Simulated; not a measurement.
# What other settings do to the phonons of TiO2 monolayer (1T), part 2 of 2

Wanted: the effect of changed and faulty phonon settings on TiO2 monolayer (1T).

DFT PBE, scalar-relativistic, plane waves, PAW.

So far, highest frequency on the path or at a solved wavevector (cm⁻¹): step 3 (phonons on a q mesh) 684.

### 5. Test: symmetry off

The change under test: symmetry off. The result should not change, only the cost. Against the base run the input also has no typed dielectric and Born tensors and no q mesh.

Contents of input.yaml:

```yaml
crystal:
  lattice:
    - [2.9894192626, 0.0, 0.0]
    - [-1.4947096313, 2.588913024, 0.0]
    - [0.0, 0.0, 28.308]
  atoms:
    - { symbol: Ti, position: [0.0, 0.0, 0.3532570298] }
    - { symbol: O, position: [0.3333333333, 0.6666666667, 0.3873407215] }
    - { symbol: O, position: [0.6666666667, 0.3333333333, 0.3191733381] }
  symmetry: { detect: false }
  periodic: [true, true, false]
kpoints:
  mp_grid: { grid: [12, 12, 1] }
hamiltonian:
  xc: pbe
scf:
  occupations: { method: fixed }
output:
  eigenvalues: true
phonons:
  method: dfpt
```

The run is started by

```console
$ dft run input.yaml --threads 8 --pin off --max-ram 14336MiB --backend cpu --events-out ev --progress --plain --runs-dir out
```

Numbers of over 12 decimals in the logs are rounded to 6 here.

What it wrote:

```text
[...]
Crystal: 3 atoms, lattice volume = 219.085 Å³
Basis set: ecut = 420 eV, 4187 PW (Γ), exchange–correlation on 40×40×384 points (8 copies of the dense FFT grid, shifted against one another)
Bands: 16, of which v1, the nominal top of the filled ones, is band 12 counted from 1 (11 counted from 0)
Symmetry: 1 space group operations
k-points: 74 of 144 (time reversal used)
[...]
SCF iter   1: F=—  HF=-3638.318418 eV  |F-HF|=—  |Δ(HF+E_count)|=         —  Δρ=2.16e-3  dr2=3.82e-3  ethr=1.77e-3  ⟨swp⟩=6.3  Hψ=7254  notcnv=0  defer=109
[...]
SCF iter  11: F=-3638.318387 eV  HF=-3638.318387 eV  |F-HF|=1.68e-11  |Δ(HF+E_count)|=  3.89e-10  Δρ=1.31e-7  dr2=4.20e-11  ethr=1.00e-12  ⟨swp⟩=17.4  Hψ=10488  notcnv=0
SCF 1 converged in 11 iterations: F = -3638.318387 eV  dr2 = 4.20e-11
[...]
SCF converged after 11 iterations
Free energy (F): -3638.318387 eV
[...]
Internal energy: -3638.318387 eV  (E = F + TS)
E sigma→0 (E₀):  -3638.318387 eV
Fermi energy:    -8.307678 eV
[...]
--- Band table (eV; the first three rows and the last of 74) ---
  k-point 0: bands = [... 8 lower, -11.9082, -8.9351, -8.4712, -8.4712, -5.5804, -5.5804, -3.8743, -1.3977]
  k-point 1: bands = [... 8 lower, -11.8277, -8.8789, -8.7338, -8.6256, -5.4807, -5.4140, -3.9013, -1.6472]
  k-point 2: bands = [... 8 lower, -11.5624, -9.6225, -8.9632, -8.4798, -5.3112, -5.0555, -3.9935, -2.0954]
  k-point 73: bands = [... 8 lower, -10.8329, -9.9730, -9.4951, -8.9342, -5.3332, -4.5472, -4.4771, -1.9646]
[...]
k mesh reduced under 1 symmetry operation, with k and −k counted as one. Each operation leaves every solved perturbation unchanged. A smaller set is not used because the run's symmetry group and k mesh have no further operation
  ASR residual: 2.139e-4 → 0.000e0 eV/Å²; symmetrization residual: 4.427e-6 eV/Å²
  ASR residual per site (eV/Å²): 1.24e-4 2.14e-4 1.81e-4
  Γ frequencies (cm⁻¹): 0.00 0.00 0.00 113.24 113.24 480.22 480.22 576.97 617.41
  non-analytic LO–TO correction: not included (Born effective charges unavailable; polar crystals: no LO–TO splitting at Γ)
```

It took 27 s on 8 threads of Arm Neoverse V2, shared host; peak memory 1.2 GiB; 3.2 min of CPU time.

Numbers from this step:

```
sum-rule residual before enforcement : 2.14e-4 eV/Å²
```

Without the LO-TO term. Patterns of degenerate modes are one choice out of their space. Modes at Γ, with each element's share of the kinetic energy:

```
mode  frequency (cm⁻¹)  symmetry  Ti %  O %
   1               0.0  acoustic    60   40
   2               0.0  acoustic    60   40
   3               0.0  acoustic    60   40
   4             113.2        Eu    40   60
   5             113.2        Eu    40   60
   6             480.2        Eg     0  100
   7             480.2        Eg     0  100
   8             577.0       A1g     0  100
   9             617.4       A2u    40   60
```

With symmetry off the modes at Γ move by less than 0.1 cm⁻¹.

### 6. Test: Gaussian smearing 0.3 eV

The change under test: Gaussian smearing 0.3 eV. Smearing changes how the states near the Fermi level or the gap screen a displacement. Against the base run the input also has a 2×2×1 q mesh and no typed dielectric and Born tensors.

Edit input.yaml of step 5 so:

```diff
@@ -9,3 +9,2 @@
     - { symbol: O, position: [0.6666666667, 0.3333333333, 0.3191733381] }
-  symmetry: { detect: false }
   periodic: [true, true, false]
@@ -16,3 +15,3 @@
 scf:
-  occupations: { method: fixed }
+  occupations: { method: gaussian, width: 0.3 }
 output:
@@ -21 +20,10 @@
   method: dfpt
+  qmesh: [2, 2, 1]
+  temperatures: { t_max: 1000, t_step: 50 }
+  qpath:
+    path:
+      - [0.0, 0.0, 0.0]
+      - [0.5, 0.0, 0.0]
+      - [0.33333333, 0.33333333, 0.0]
+      - [0.0, 0.0, 0.0]
+    npoints: 10
```

What it wrote:

```text
[...]
Crystal: 3 atoms, lattice volume = 219.085 Å³
Basis set: ecut = 420 eV, 4187 PW (Γ), exchange–correlation on 40×40×384 points (8 copies of the dense FFT grid, shifted against one another)
Bands: 16, of which v1, the nominal top of the filled ones, is band 12 counted from 1 (11 counted from 0)
Symmetry: 12 space group operations
k-points: 19 of 144 (irreducible under 6 space group operations, time reversal used)
[...]
SCF iter   1: F=—  HF=-3638.318339 eV  |F-HF|=—  |Δ(HF+E_count)|=         —  Δρ=2.16e-3  dr2=3.79e-3  ethr=1.77e-3  ⟨swp⟩=8.8  Hψ=2155  notcnv=0
[...]
SCF iter  11: F=-3638.318387 eV  HF=-3638.318387 eV  |F-HF|=7.73e-12  |Δ(HF+E_count)|=  7.28e-12  Δρ=1.13e-8  dr2=2.14e-13  ethr=1.00e-12  ⟨swp⟩=13.2  Hψ=2330  notcnv=0
SCF 1 converged in 11 iterations: F = -3638.318387 eV  dr2 = 2.14e-13
[...]
SCF converged after 11 iterations
Free energy (F): -3638.318387 eV
[...]
Internal energy: -3638.318387 eV  (E = F + TS)
E sigma→0 (E₀):  -3638.318387 eV
Fermi energy:    -6.910757 eV
[...]
--- Band table (eV; the first three rows and the last of 19) ---
  k-point 0: bands = [... 8 lower, -11.9082, -8.9351, -8.4712, -8.4712, -5.5804, -5.5804, -3.8743, -1.3977]
  k-point 1: bands = [... 8 lower, -11.8277, -8.8789, -8.7338, -8.6256, -5.4807, -5.4140, -3.9012, -1.6472]
  k-point 2: bands = [... 8 lower, -11.5624, -9.6225, -8.9632, -8.4798, -5.3112, -5.0555, -3.9935, -2.0954]
  k-point 18: bands = [... 8 lower, -11.0600, -9.7211, -9.7211, -9.3598, -5.3714, -4.3059, -4.3059, -2.0043]
[...]
ASR residual: 3.287e-5 → 0.000e0 eV/Å²; symmetrization residual: 4.387e-6 eV/Å²
[...]
ASR residual per site (eV/Å²): 3.29e-5 1.30e-5 1.34e-5
  Γ frequencies (cm⁻¹): 0.00 0.00 0.00 113.24 113.24 480.22 480.22 576.97 617.41
--- Phonons (arbitrary-q DFPT): 2 irreducible q on the 2×2×1 mesh ---
[...]
interpolated dispersion: 31 rows × 9 modes
[...]
```

Run time: 25 s. Hardware: 8 threads; peak memory 0.97 GiB.

This step gave:

* sum-rule residual before enforcement: 3.29e-5 eV/Å²
* lowest frequency on the path: -140.0 cm⁻¹
* highest frequency on the path or at a solved wavevector: 635.5 cm⁻¹
* lowest mode on the q mesh (acoustic modes at Γ apart): -115 cm⁻¹

Frequencies (cm⁻¹) solved at each irreducible wavevector; negative means imaginary. Frequencies by wavevector, by row:

```csv
q in reciprocal lattice units,star,mode 1,mode 2,mode 3,mode 4,mode 5,mode 6,mode 7,mode 8,mode 9
0 0 0,1,0,0,0,113.2,113.2,480.2,480.2,577,617.4
0 -0.5 0,3,-115,-19.9,245.2,380,389.2,451.8,501.3,577.1,635.5
```

Without the LO-TO term. Patterns of degenerate modes are one choice out of their space. Modes at Γ, with each element's share of the kinetic energy:

```
mode  frequency (cm⁻¹)  symmetry  Ti %  O %
   1               0.0  acoustic    60   40
   2               0.0  acoustic    60   40
   3               0.0  acoustic    60   40
   4             113.2        Eu    40   60
   5             113.2        Eu    40   60
   6             480.2        Eg     0  100
   7             480.2        Eg     0  100
   8             577.0       A1g     0  100
   9             617.4       A2u    40   60
```

With Gaussian smearing 0.3 eV the modes at Γ move by less than 0.1 cm⁻¹. The gap is many times the width, so the smearing changes the occupations by next to nothing.

### 7. What came out

| Quantity | Value |
| --- | --- |
| highest optical mode at the zone centre (no LO-TO term), base | 617 cm⁻¹ |
| lowest optical zone-centre mode, base | 113 cm⁻¹ |
| highest optical mode at the zone centre (no LO-TO term), symmetry off | 617 cm⁻¹ |
| lowest optical zone-centre mode, symmetry off | 113 cm⁻¹ |
| highest optical mode at the zone centre (no LO-TO term), Gaussian smearing 0.3 eV | 617 cm⁻¹ |
| lowest optical zone-centre mode, Gaussian smearing 0.3 eV | 113 cm⁻¹ |

What this shows: With a path without a q mesh the run was refused at the start: a path without a q mesh. With symmetry off the modes at Γ move by less than 0.1 cm⁻¹. With Gaussian smearing 0.3 eV the modes at Γ move by less than 0.1 cm⁻¹. The gap is many times the width, so the smearing changes the occupations by next to nothing. The base run itself has imaginary modes: it ran to its end, but the structure is not a minimum. In a sheet or slab the interpolated bending branch near Γ is rough, since the rotational sum rule isn't imposed. Dielectric tensors refer to the cell with its vacuum. The starting cell was built on a prototype and not taken from a measurement. These are harmonic frequencies at zero temperature: anharmonic shifts, linewidths and thermal expansion are left out.

[Logs are printed without paths, hosts, clocks, repeated set-up lines and the standing remarks that a program may print on its own settings, such as how far it seeks lower states.]

[Hosts, paths, dates, database ids (printed as entryN), source tags and the programs' standing remarks are cut or masked in the printed files.]
